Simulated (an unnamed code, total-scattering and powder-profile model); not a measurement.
# Local structure from G(r)

The sample is crystalline Be3Bi. Simulated PDF in the usual small-box form: Gaussian pair peaks weighted by bi bj/⟨b⟩² (atomic numbers for X-rays), the baseline −4πρ₀r, resolution damping and a Fourier cut at Qmax. Settings: X-ray weights (bi = Z), Uiso Bi 0.0071, Be 0.0142 Å², Qmax 24 Å⁻¹, Qdamp 0.04 Å⁻¹, Qbroad 0.02 Å⁻¹, δ₂ 1 Å², r up to 10.0 Å.

```
r (Å)  G (Å⁻²)
 1.00    -0.83
 1.20    -1.00
 1.40    -1.19
 1.60    -1.36
 1.80    -1.50
 2.00    -1.66
 2.20    -1.85
 2.40    -1.92
 2.60    -0.28
 2.80     1.43
 3.00    -1.62
 3.20    -2.69
 3.40    -2.87
 3.60    -2.50
 3.80     7.23
 4.00     8.50
 4.20    -2.81
 4.40    -3.55
 4.60    -2.01
 4.80     0.20
 5.00    -2.72
 5.20    -3.71
 5.40     7.86
 5.60    13.72
 5.80    -3.13
 6.00    -3.51
 6.20    -1.92
 6.40    -4.01
 6.60    -1.06
 6.80     5.80
 7.00    -3.36
 7.20    -1.86
 7.40    -1.45
 7.60    -3.88
 7.80     1.09
 8.00    -3.61
 8.20    -3.62
 8.40    -3.47
 8.60     6.88
 8.80    16.40
 9.00    -3.46
 9.20    -5.01
 9.40     1.53
 9.60    15.88
 9.80    -0.55
10.00    -2.37
```

Q: Which pairs make the first peaks, at what distances and how many?

| maximum (Å) | G (Å⁻²) | heaviest pairs near it |
| --- | --- | --- |
| 2.76 | 1.6 | Bi–Be 2.764 Å, 12 per Bi on average |
| 3.91 | 12.7 | Bi–Bi 3.909 Å, 6 per Bi on average |

Weights bi bj/⟨b⟩² an atom pair: Bi–Bi 12.21, Bi–Be 0.59, Be–Be 0.03.

Further pairs under 3.3 Å, not among the heaviest above: Be–Be 2.764 Å, 8 per Be.

Below the shortest distance G follows −4πρ₀r with ρ₀ = 0.0670 Å⁻³, a slope of -0.842 Å⁻³. The cut at Qmax adds ripples of period 2π/Qmax = 0.26 Å.

The structure:

Space group Pm-3m (no. 221), a = 3.9090 Å.

```csv
site,atom,x,y,z
1a,Bi,0,0,0
3c,Be,1/2,1/2,0
```

The structure is made up (other elements in a known structure type) and was relaxed with DFT (PBE) in that symmetry; it need not be stable.

Measured cost: 1.4 s on 4 threads of Arm Neoverse V2, shared host (unnamed code, cell relaxation, PBE, Be3Bi, 4 atoms, k-mesh 7×7×7, cutoff 420 eV).

[Logs are printed without paths, hosts, clocks, repeated set-up lines and the standing remarks that a program may print on its own settings, such as how far it seeks lower states.]

[A formula made up here can match a known compound.]
